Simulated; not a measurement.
# In2S2 bilayer, AB: gap against displacement field D/eps0, fitted and tested on a withheld row

System: In2S2 bilayer, AB, 4 S and 4 In in the cell. Cell as run: a = 3.878, b = 3.878, c = 56.227 Å, angles 90.0, 90.0, 120.0°, 8 atoms. From the study “The In2S2 bilayer (AB) between two gates”.

Method: plane-wave DFT, PBE-D3(BJ), built-in PAW; response to a displacement field between two gates. The program's warnings: xc potential rough in thin density. Spin-orbit coupling is left out, which matters for the bands of elements this heavy.

The smaller of the gaps on the path and on the k-mesh, counted as 0 under 0.03 eV.

The table, with one value held back:

| displacement field D/eps0 (V/nm) | gap (eV) |
| --- | --- |
| -1.8095 | 1.3381 |
| 0 | 1.3615 |
| 0.90476 | 1.3462 |
| 1.8095 | 1.3143 |
| 2.7143 | ? |
| 3.619 | 1.2125 |

Fit the rows given and predict the gap at displacement field D/eps0 = 2.7143 V/nm.

**Law.** A field shifts band edges to first order where they sit on different layers and to second order through mixing, so the gap is fitted as a parabola in the field. In symbols, E_g = c0 + c1 D + c2 D², with gap in eV.

**Fit.** Least squares on 5 rows gives c0 = 1.35926, c1 = -0.0060843 and c2 = -0.009587.

| displacement field D/eps0 (V/nm) | computed | fit | computed − fit |
| --- | --- | --- | --- |
| -1.8095 | 1.3381 | 1.33888 | -0.00078 |
| 0 | 1.3615 | 1.35926 | 0.00224 |
| 0.90476 | 1.3462 | 1.34591 | 0.00029 |
| 1.8095 | 1.3143 | 1.31686 | -0.00256 |
| 3.619 | 1.2125 | 1.21168 | 0.00082 |

The linear term is -0.00608 eV per V/nm and the quadratic one -0.00959 eV per (V/nm)².

**Prediction.** At displacement field D/eps0 = 2.7143 V/nm the law predicts 1.27211 eV. The computed value is 1.2687 eV, 0.00341 below the prediction (0.3 % of it). The row lies between fitted rows, so this is an interpolation. The miss is 2.1 times the rms residual of the fit, 0.00161.

Wall times in the study that this comes from, which may hold more runs than are used here (PBE-D3(BJ), InS, 8 atoms, k-mesh 24×24×1, cutoff 420 eV), all on 4 threads of Arm Neoverse V1, shared host:

| run | runs | wall time |
| --- | --- | --- |
| SCF, bands and DOS | 3 | 2.3 to 2.5 min each |
| SCF and bands | 3 | 2.4 to 2.5 min each |

[Hosts, paths, dates, database ids (printed as entryN), source tags and the programs' standing remarks are cut or masked in the printed files.]

[Maps of the electrostatic potential energy from the program leave out the sawtooth potential of an applied field or a dipole correction, so their vacuum need not be flat; planar profiles and work functions include it.]
